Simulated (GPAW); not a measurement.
Records of electronic-structure calculations.

```json
{"subject": "C K-edge XANES of rock-salt (TiC)₁₋ₓ(ZrC)ₓ at x = 0.75", "lattice_ang": [[0.0, 4.607, 4.607], [4.607, 0.0, 4.607], [4.607, 4.607, 0.0]], "atoms": [["Zr", 0.9993, 0.0005, 0.9995], ["C", 0.7498, 0.2504, 0.2493], ["Zr", 0.9994, 0.0008, 0.4996], ["C", 0.7497, 0.2503, 0.7493], ["Zr", 0.9995, 0.5004, 0.9996], ["C", 0.7486, 0.7516, 0.2487], ["Ti", 0.0006, 0.5006, 0.4993], ["C", 0.7493, 0.751, 0.7499], ["Ti", 0.4998, 0.9999, 0.9993], ["C", 0.2491, 0.2511, 0.25], ["Zr", 0.4996, 0.0005, 0.4992], ["C", 0.2494, 0.2505, 0.7496], ["Zr", 0.4995, 0.5003, 0.9997], ["C", 0.2489, 0.7498, 0.2503], ["Zr", 0.4996, 0.5004, 0.4996], ["C", 0.2497, 0.7505, 0.7494]], "method": "X-ray absorption from dipole matrix elements to empty bands, plane-wave PAW LDA (and 2 further levels or steps)", "program": "GPAW 26.7.0", "settings_of_one_run": "absorber element C, edge K, core hole XCH, cutoff 500 eV, 4×4×4 k-mesh, smearing width 0.1 eV, charge keyword -1 e, hole distance 6.515 Å, k mesh spectrum 6×6×6, empty bands 142, core width tabulated 0.0868 eV", "cost": "6 runs, 41 min in all on 4 MPI ranks of Arm Neoverse V2, shared host (the runs of this entry)", "results": {"absorber_and_edge": "C K, atom 4 of the ground-state input (counted from 1)", "surroundings": "3 Zr at 2.30 Å, 1 Ti at 2.31 Å, 1 Zr at 2.31 Å and 1 Ti at 2.31 Å (octahedral)", "highest_intensity_below_16_ev": "3.6 eV above the zero, height 2.16", "photon_energy_of_the_zero_with_the_added_terms": "278.2 eV (raw 284.9 eV; LDA puts this hole about 3 eV below PBE, itself good to a few eV)"}}
```

[Logs are printed without paths, hosts, clocks, repeated set-up lines and the standing remarks that a program may print on its own settings, such as how far it seeks lower states.]

[Hosts, paths, dates, database ids (printed as entryN), source tags and the programs' standing remarks are cut or masked in the printed files.]

[Lists of maxima count a maximum above −3 eV only where it reaches 4 % of the highest in the window and stands out from its surroundings by 2 % of it (1.5 % where it reaches 55 %); shoulders and weaker maxima are passed over, and of the rest the first, up to two pre-edge ones and the few strongest are named.]
